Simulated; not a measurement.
# 1T-HfO2 on HfC(111): work function and capacitance, part 3 of 6

Aim: how a film of 1T-HfO2 changes the work function of HfC(111), and how thick it looks to a field.

Plane-wave DFT, LDA, built-in PAW.

So far, work function, upper face (eV): step 2 (the bare metal) 4.83; step 3 (10 atoms, units 1) 4.20.

## 7. Field on, atoms free, 10 atoms, units 1, field 0.1 V/Å

This step: plane-wave DFT, LDA, built-in PAW.

Now the atoms may follow the field. A weak field makes forces of meV/Å to tens of meV/Å, so the force tolerance is set well below the usual one.

input.yaml reads:

```yaml
crystal:
  lattice:
    - [3.24, 0.0, 0.0]
    - [-1.62, 2.8059223083, 0.0]
    - [0.0, 0.0, 31.7365149561]
  atoms:
    - { symbol: Hf, position: [0.6666666667, 0.3333333333, 0.2835850128] }
    - { symbol: C, position: [0.0, 0.0, 0.3262168944] }
    - { symbol: Hf, position: [0.3333333333, 0.6666666667, 0.3688487759] }
    - { symbol: C, position: [0.6666666667, 0.3333333333, 0.4102600239] }
    - { symbol: Hf, position: [0.0, 0.0, 0.4496075116] }
    - { symbol: C, position: [0.3333333333, 0.6666666667, 0.4950424806] }
    - { symbol: Hf, position: [0.6666666667, 0.3333333333, 0.5310630687] }
    - { symbol: O, position: [0.6666666667, 0.3333333333, 0.5970045112] }
    - { symbol: Hf, position: [0.0, 0.0, 0.6268028425] }
    - { symbol: O, position: [0.3333333333, 0.6666666667, 0.6554320937] }
kpoints:
  mp_grid: { grid: [12, 12, 1] }
hamiltonian:
  xc: lda
scf:
  occupations: { method: fermi_dirac, width: 0.1 }
  convergence: { dr2_threshold: 1.0e-10 }
efield:
  axis: 3
  dipole_correction: true
  ramp_position: 0.97
  ramp_width: 0.06
  amplitude: 0.1
relax:
  f_tol: 0.001
  max_steps: 60
  constraints: [{ sites: [0, 1, 2] }]
output:
  write_potential: true
  write_density: true
  volumetric_format: npy
```

Started as:

```console
> dft run input.yaml --threads 8 --pin off --max-ram 12288MiB --backend cpu --events-out ev --progress --plain --runs-dir out
```

Numbers of over 12 decimals in the logs are rounded to 6 here.

What it wrote:

```text
[...]
Crystal: 10 atoms, lattice volume = 288.523 Å³
Basis set: ecut = 420 eV, 5723 PW (Γ)
Bands: 93, of which v1, the nominal top of the filled ones, is band 77 counted from 1 (76 counted from 0)
Symmetry: 6 space group operations
[...]
k-points: 19 of 144 (time reversal used)
[...]
SCF iter   1: F=—  HF=-79247.116963 eV  |F-HF|=—  |Δ(HF+E_count)|=         —  Δρ=1.01e-1  dr2=1.06e2  ethr=3.10e-3  p=0.073 e·Å  D=4.58e-2 V/Å  ΔV_dip=-1.45 eV  dr2_dipole=2.28e0  V_vac-E_F(+/−)=8.56/7.10 eV  ⟨swp⟩=6.5  Hψ=6972  notcnv=0  defer=33
[...]
SCF iter  18: F=-79233.580100 eV  HF=-79233.580100 eV  |F-HF|=1.75e-10  |Δ(HF+E_count)|=  3.20e-10  Δρ=5.21e-8  dr2=1.92e-11  ethr=1.00e-12  p=0.097 e·Å  D=6.07e-2 V/Å  ΔV_dip=-1.93 eV  dr2_dipole=6.28e-13  V_vac-E_F(+/−)=5.08/4.09 eV  ⟨swp⟩=9.7  Hψ=12745  notcnv=0
SCF 1 converged in 18 iterations: F = -79233.580100 eV  dr2 = 1.92e-11
[...]
relax step   1: F+E_penalty+E_count = -79233.58009988 eV  Δ(F+E_penalty+E_count) = +0.000e0 eV  max|allowed force component| = 5.514e-2 eV/Å  Δτ_max = 0.0000 Å  (18 SCF iters, accepted)
[...]
SCF iter   8: F=-79233.580167 eV  HF=-79233.580167 eV  |F-HF|=2.33e-10  |Δ(HF+E_count)|=  4.37e-10  Δρ=1.22e-7  dr2=3.61e-11  ethr=1.00e-12  p=0.098 e·Å  D=6.17e-2 V/Å  ΔV_dip=-1.96 eV  dr2_dipole=9.94e-14  V_vac-E_F(+/−)=5.05/4.09 eV  ⟨swp⟩=10.5  Hψ=13723  notcnv=0
SCF 2 converged in 8 iterations: F = -79233.580167 eV  dr2 = 3.61e-11
relax step   2: F+E_penalty+E_count = -79233.58016674 eV  Δ(F+E_penalty+E_count) = -6.685e-5 eV  max|allowed force component| = 7.159e-3 eV/Å  Δτ_max = 0.0017 Å  (8 SCF iters, accepted)
SCF iter   1: F=—  HF=-79233.580185 eV  |F-HF|=—  |Δ(HF+E_count)|=         —  Δρ=3.04e-5  dr2=9.95e-6  ethr=1.17e-6  p=0.098 e·Å  D=6.17e-2 V/Å  ΔV_dip=-1.96 eV  dr2_dipole=1.77e-6  V_vac-E_F(+/−)=5.05/4.09 eV  ⟨swp⟩=1.5  Hψ=2204  notcnv=0  defer=70
[...]
SCF iter   7: F=-79233.580169 eV  HF=-79233.580169 eV  |F-HF|=2.33e-10  |Δ(HF+E_count)|=  2.91e-10  Δρ=1.30e-7  dr2=8.56e-11  ethr=1.00e-12  p=0.098 e·Å  D=6.16e-2 V/Å  ΔV_dip=-1.96 eV  dr2_dipole=1.08e-12  V_vac-E_F(+/−)=5.05/4.09 eV  ⟨swp⟩=8.3  Hψ=12771  notcnv=0
SCF 3 converged in 7 iterations: F = -79233.580169 eV  dr2 = 8.56e-11
relax step   3: F+E_penalty+E_count = -79233.58016859 eV  Δ(F+E_penalty+E_count) = -1.851e-6 eV  max|allowed force component| = 3.671e-3 eV/Å  Δτ_max = 0.0005 Å  (7 SCF iters, accepted)
SCF iter   1: F=—  HF=-79233.580195 eV  |F-HF|=—  |Δ(HF+E_count)|=         —  Δρ=1.84e-5  dr2=8.44e-6  ethr=1.79e-8  p=0.098 e·Å  D=6.16e-2 V/Å  ΔV_dip=-1.96 eV  dr2_dipole=3.28e-6  V_vac-E_F(+/−)=5.05/4.09 eV  ⟨swp⟩=2.0  Hψ=2620  notcnv=0  defer=70
[...]
SCF iter   6: F=-79233.580169 eV  HF=-79233.580169 eV  |F-HF|=2.91e-10  |Δ(HF+E_count)|=  2.91e-11  Δρ=9.84e-8  dr2=2.83e-11  ethr=1.00e-12  p=0.098 e·Å  D=6.16e-2 V/Å  ΔV_dip=-1.96 eV  dr2_dipole=8.41e-13  V_vac-E_F(+/−)=5.05/4.09 eV  ⟨swp⟩=10.2  Hψ=13156  notcnv=0
SCF 4 converged in 6 iterations: F = -79233.580169 eV  dr2 = 2.83e-11
relax step   4: F+E_penalty+E_count = -79233.58016933 eV  Δ(F+E_penalty+E_count) = -7.457e-7 eV  max|allowed force component| = 2.974e-4 eV/Å  Δτ_max = 0.0003 Å  (6 SCF iters, accepted)
[...]
SCF converged after 6 iterations
Free energy (F): -79233.580169 eV
[...]
Internal energy: -79233.432644 eV  (E = F + TS)
E sigma→0 (E₀):  -79233.506407 eV
Entropy (-TS):   -0.147525 eV (-14.752 meV/atom)
Fermi energy:    6.414110 eV
Dipole field:    D = 0.061615 V/Å  (p = 0.098243 e·Å, saw-weighted, corrected)
Work function:   not extracted (applied field tilts the vacuum); planar V_es + V_field profile in the machine report
[...]
--- Forces (eV/Å), atoms counted from 1 ---
  atom   1  Hf     0.00000000     0.00000000     2.33146570
  atom   2  C     -0.00000000    -0.00000000    -1.64335985
  atom   3  Hf    -0.00000000     0.00000000    -0.68855232
  atom   4  C     -0.00000000     0.00000000     0.00002965
  atom   5  Hf     0.00000000    -0.00000000    -0.00013557
  atom   6  C     -0.00000000     0.00000000     0.00029740
  atom   7  Hf     0.00000000    -0.00000000    -0.00003993
  atom   8  O      0.00000000    -0.00000000     0.00004359
  atom   9  Hf    -0.00000000     0.00000000    -0.00010037
  atom  10  O     -0.00000000     0.00000000    -0.00009973
  max |Σ_I F_I| component: 4.51e-4 eV/Å
--- Band table (eV; the first three rows and the last of 19) ---
  k-point 0: bands = [... 73 lower, 5.4043, 5.4043, 5.7423, 6.6774, 7.4927, 7.4927, 7.5475, 7.5922, ... 12 higher]
  k-point 1: bands = [... 73 lower, 4.8911, 5.3256, 5.8024, 6.7176, 7.0279, 7.5445, 7.6411, 7.6836, ... 12 higher]
  k-point 2: bands = [... 73 lower, 4.3376, 5.1380, 5.7179, 6.2759, 6.6293, 7.3423, 7.5687, 8.0551, ... 12 higher]
  k-point 18: bands = [... 73 lower, 3.6198, 3.8640, 5.9019, 6.4305, 6.8196, 7.3158, 8.1486, 8.5106, ... 12 higher]
--- Relaxed structure (4 steps of the walk, 4 accepted, 0 SCFs on fresh bases) ---
  F+E_penalty+E_count = -79233.58016933 eV   max|allowed force component| = 2.974e-4 eV/Å
  atoms:
    - { symbol: Hf, position: [0.666667, 0.333333, 0.2835850128] }
    - { symbol: C, position: [-1.3877787807814457e-17, -2.220446049258391e-17, 0.326217] }
    - { symbol: Hf, position: [0.333333, 0.666667, 0.3688487759] }
    - { symbol: C, position: [0.666667, 0.333333, 0.410251] }
    - { symbol: Hf, position: [-1.3885279570441582e-17, -2.220446049258391e-17, 0.449603] }
    - { symbol: C, position: [0.333333, 0.666667, 0.495032] }
    - { symbol: Hf, position: [0.666667, 0.333333, 0.531059] }
    - { symbol: O, position: [0.666667, 0.333333, 0.596993] }
[...]
- { symbol: O, position: [0.333333, 0.666667, 0.655391] }
```

Elapsed: 29 s, on 8 threads of Arm Neoverse V2, shared host; peak memory 1.5 GiB; 3.6 min of CPU time.

No atom moved by 0.005 Å in the relaxation.

This step gave:

- energy at zero smearing: -79233.5064 eV
- dipole along the normal: 0.09824 e·Å

The relaxation took 4 steps and lowered the energy by 6.9e-5 eV; the largest force on the free atoms ends at 3.0e-4 eV/Å.

The dipole is 0.0982 e·Å.

## 8. Field on, atoms free, 10 atoms, units 1, field -0.1 V/Å

The opposite sign, again from the field-free geometry; the difference of the two cancels what relaxes without a field.

input.yaml: that of step 7 with these lines changed.

```diff
@@ -28,3 +28,3 @@
   ramp_width: 0.06
-  amplitude: 0.1
+  amplitude: -0.1
 relax:
```

What it wrote:

```text
[...]
Crystal: 10 atoms, lattice volume = 288.523 Å³
Basis set: ecut = 420 eV, 5723 PW (Γ)
Bands: 93, of which v1, the nominal top of the filled ones, is band 77 counted from 1 (76 counted from 0)
Symmetry: 6 space group operations
[...]
k-points: 19 of 144 (time reversal used)
[...]
SCF iter   1: F=—  HF=-79247.145957 eV  |F-HF|=—  |Δ(HF+E_count)|=         —  Δρ=1.01e-1  dr2=1.07e2  ethr=3.10e-3  p=-0.073 e·Å  D=-4.59e-2 V/Å  ΔV_dip=1.46 eV  dr2_dipole=2.16e0  V_vac-E_F(+/−)=7.04/8.30 eV  ⟨swp⟩=6.4  Hψ=6838  notcnv=0  defer=30
[...]
SCF iter  18: F=-79233.575353 eV  HF=-79233.575353 eV  |F-HF|=2.04e-10  |Δ(HF+E_count)|=  3.64e-10  Δρ=1.29e-7  dr2=8.06e-11  ethr=1.00e-12  p=-0.049 e·Å  D=-3.09e-2 V/Å  ΔV_dip=0.98 eV  dr2_dipole=3.29e-12  V_vac-E_F(+/−)=3.47/5.20 eV  ⟨swp⟩=10.3  Hψ=13033  notcnv=0
SCF 1 converged in 18 iterations: F = -79233.575353 eV  dr2 = 8.06e-11
[...]
relax step   1: F+E_penalty+E_count = -79233.57535252 eV  Δ(F+E_penalty+E_count) = +0.000e0 eV  max|allowed force component| = 5.687e-2 eV/Å  Δτ_max = 0.0000 Å  (18 SCF iters, accepted)
[...]
SCF iter   8: F=-79233.575424 eV  HF=-79233.575424 eV  |F-HF|=2.91e-10  |Δ(HF+E_count)|=  2.91e-10  Δρ=1.26e-7  dr2=3.54e-11  ethr=1.00e-12  p=-0.051 e·Å  D=-3.19e-2 V/Å  ΔV_dip=1.01 eV  dr2_dipole=2.11e-13  V_vac-E_F(+/−)=3.50/5.20 eV  ⟨swp⟩=10.5  Hψ=13463  notcnv=0
SCF 2 converged in 8 iterations: F = -79233.575424 eV  dr2 = 3.54e-11
relax step   2: F+E_penalty+E_count = -79233.57542443 eV  Δ(F+E_penalty+E_count) = -7.190e-5 eV  max|allowed force component| = 7.991e-3 eV/Å  Δτ_max = 0.0020 Å  (8 SCF iters, accepted)
SCF iter   1: F=—  HF=-79233.575444 eV  |F-HF|=—  |Δ(HF+E_count)|=         —  Δρ=3.06e-5  dr2=5.23e-6  ethr=1.02e-6  p=-0.051 e·Å  D=-3.19e-2 V/Å  ΔV_dip=1.01 eV  dr2_dipole=3.38e-7  V_vac-E_F(+/−)=3.50/5.20 eV  ⟨swp⟩=1.9  Hψ=2247  notcnv=0  defer=62
[...]
SCF iter   7: F=-79233.575427 eV  HF=-79233.575427 eV  |F-HF|=3.78e-10  |Δ(HF+E_count)|=    0.00e0  Δρ=8.92e-8  dr2=3.25e-11  ethr=1.00e-12  p=-0.051 e·Å  D=-3.18e-2 V/Å  ΔV_dip=1.01 eV  dr2_dipole=8.02e-13  V_vac-E_F(+/−)=3.50/5.20 eV  ⟨swp⟩=9.0  Hψ=12129  notcnv=0
SCF 3 converged in 7 iterations: F = -79233.575427 eV  dr2 = 3.25e-11
relax step   3: F+E_penalty+E_count = -79233.57542666 eV  Δ(F+E_penalty+E_count) = -2.230e-6 eV  max|allowed force component| = 3.456e-3 eV/Å  Δτ_max = 0.0006 Å  (7 SCF iters, accepted)
SCF iter   1: F=—  HF=-79233.575450 eV  |F-HF|=—  |Δ(HF+E_count)|=         —  Δρ=2.09e-5  dr2=6.22e-6  ethr=1.28e-8  p=-0.051 e·Å  D=-3.18e-2 V/Å  ΔV_dip=1.01 eV  dr2_dipole=2.41e-6  V_vac-E_F(+/−)=3.50/5.20 eV  ⟨swp⟩=2.0  Hψ=3272  notcnv=0  defer=62
[...]
SCF iter   6: F=-79233.575427 eV  HF=-79233.575427 eV  |F-HF|=7.28e-11  |Δ(HF+E_count)|=    0.00e0  Δρ=1.08e-7  dr2=8.47e-11  ethr=1.00e-12  p=-0.051 e·Å  D=-3.18e-2 V/Å  ΔV_dip=1.01 eV  dr2_dipole=2.31e-11  V_vac-E_F(+/−)=3.50/5.20 eV  ⟨swp⟩=9.9  Hψ=13167  notcnv=0
SCF 4 converged in 6 iterations: F = -79233.575427 eV  dr2 = 8.47e-11
relax step   4: F+E_penalty+E_count = -79233.57542710 eV  Δ(F+E_penalty+E_count) = -4.406e-7 eV  max|allowed force component| = 4.752e-4 eV/Å  Δτ_max = 0.0004 Å  (6 SCF iters, accepted)
[...]
SCF converged after 6 iterations
Free energy (F): -79233.575427 eV
[...]
Internal energy: -79233.428570 eV  (E = F + TS)
E sigma→0 (E₀):  -79233.501998 eV
Entropy (-TS):   -0.146857 eV (-14.686 meV/atom)
Fermi energy:    6.592914 eV
Dipole field:    D = -0.031817 V/Å  (p = -0.050732 e·Å, saw-weighted, corrected)
Work function:   not extracted (applied field tilts the vacuum); planar V_es + V_field profile in the machine report
[...]
--- Forces (eV/Å), atoms counted from 1 ---
  atom   1  Hf     0.00000000     0.00000000     2.32069515
  atom   2  C     -0.00000000    -0.00000000    -1.63210532
  atom   3  Hf    -0.00000000     0.00000000    -0.68879602
  atom   4  C     -0.00000000     0.00000000    -0.00007240
  atom   5  Hf     0.00000000    -0.00000000    -0.00018484
  atom   6  C     -0.00000000     0.00000000     0.00026437
  atom   7  Hf     0.00000000    -0.00000000    -0.00047518
  atom   8  O      0.00000000    -0.00000000     0.00023521
  atom   9  Hf    -0.00000000     0.00000000    -0.00045129
  atom  10  O     -0.00000000     0.00000000     0.00043382
  max |Σ_I F_I| component: 4.57e-4 eV/Å
--- Band table (eV; the first three rows and the last of 19) ---
  k-point 0: bands = [... 73 lower, 5.5837, 5.5837, 5.9509, 6.8625, 7.6721, 7.6721, 7.7201, 7.7695, ... 12 higher]
  k-point 1: bands = [... 73 lower, 5.0715, 5.5050, 6.0071, 6.9024, 7.2088, 7.7204, 7.8199, 7.8630, ... 12 higher]
  k-point 2: bands = [... 73 lower, 4.5171, 5.3176, 5.9134, 6.4594, 6.8108, 7.5263, 7.7451, 8.2322, ... 12 higher]
  k-point 18: bands = [... 73 lower, 3.7987, 4.0443, 6.0745, 6.6096, 6.9994, 7.4946, 8.3311, 8.7048, ... 12 higher]
--- Relaxed structure (4 steps of the walk, 4 accepted, 0 SCFs on fresh bases) ---
  F+E_penalty+E_count = -79233.57542710 eV   max|allowed force component| = 4.752e-4 eV/Å
  atoms:
    - { symbol: Hf, position: [0.666667, 0.333333, 0.2835850128] }
    - { symbol: C, position: [-1.3877787807814457e-17, -2.220446049258391e-17, 0.326217] }
    - { symbol: Hf, position: [0.333333, 0.666667, 0.3688487759] }
    - { symbol: C, position: [0.666667, 0.333333, 0.410266] }
[...]
- { symbol: C, position: [0.333333, 0.666667, 0.495049] }
    - { symbol: Hf, position: [0.666667, 0.333333, 0.531070] }
    - { symbol: O, position: [0.666667, 0.333333, 0.597023] }
    - { symbol: Hf, position: [-1.39531544640286e-17, -2.220446049258391e-17, 0.626761] }
    - { symbol: O, position: [0.333333, 0.666667, 0.655482] }
```

Wall time 28 s (8 threads); peak memory 1.5 GiB.

No atom moved by 0.005 Å in the relaxation.

Numbers from this step:

```yaml
energy_at_zero_smearing: -79233.5020 eV
dipole_along_the_normal: -0.05073 e·Å
```

The relaxation took 4 steps and lowered the energy by 7.5e-5 eV; the largest force on the free atoms ends at 4.7e-4 eV/Å.

The dipole is -0.0507 e·Å.

## 9. Response with the atoms relaxed, 10 atoms, units 1

This step: plane-wave DFT, LDA, built-in PAW; a film on a metal in a field, atoms relaxed.

The two relaxed runs give the static response.

This step gave:

| Property | Result |
| --- | --- |
| equivalent conductor thickness p/(ε₀AE) | 14.83 Å |
| vacuum-equivalent thickness | -0.7819 Å |
| film thickness | 3.948 Å |

Local field over the applied field, running mean. From the potentials at -0.1 and 0.1 V/Å; running mean over 2.706 and then 5.419 Å. Local field over applied field against z:

z (Å), local field over applied field and a bar from the least value:
```
        5      0.813 #########################
        6      0.647 ####################
        7      0.460 ##############
        8      0.282 #########
        9      0.127 ####
       10      0.030 #
       11     -0.004 
       12     -0.004 
       13     -0.003 
       14     -0.002 
       15      0.004 
       16      0.016 #
       17      0.000 
       18      0.009 
       19      0.079 ###
       20      0.221 #######
       21      0.378 ############
       22      0.573 ##################
       23      0.756 ########################
       24      0.911 ############################
       25      0.964 ##############################
```

From the metal's top layer to the film's top atom it is 3.9 Å, gap included. Seen from far outside, the potential is that of a bare conductor whose surface lies 0.78 Å over the top atom: the vacuum-equivalent thickness, -0.78 Å.

(Part 3 of 6 ends here.)

[Logs are printed without paths, hosts, clocks, repeated set-up lines and the standing remarks that a program may print on its own settings, such as how far it seeks lower states.]

[Hosts, paths, dates, database ids (printed as entryN), source tags and the programs' standing remarks are cut or masked in the printed files.]

[Maps of the electrostatic potential energy from the program leave out the sawtooth potential of an applied field or a dipole correction, so their vacuum need not be flat; planar profiles and work functions include it.]
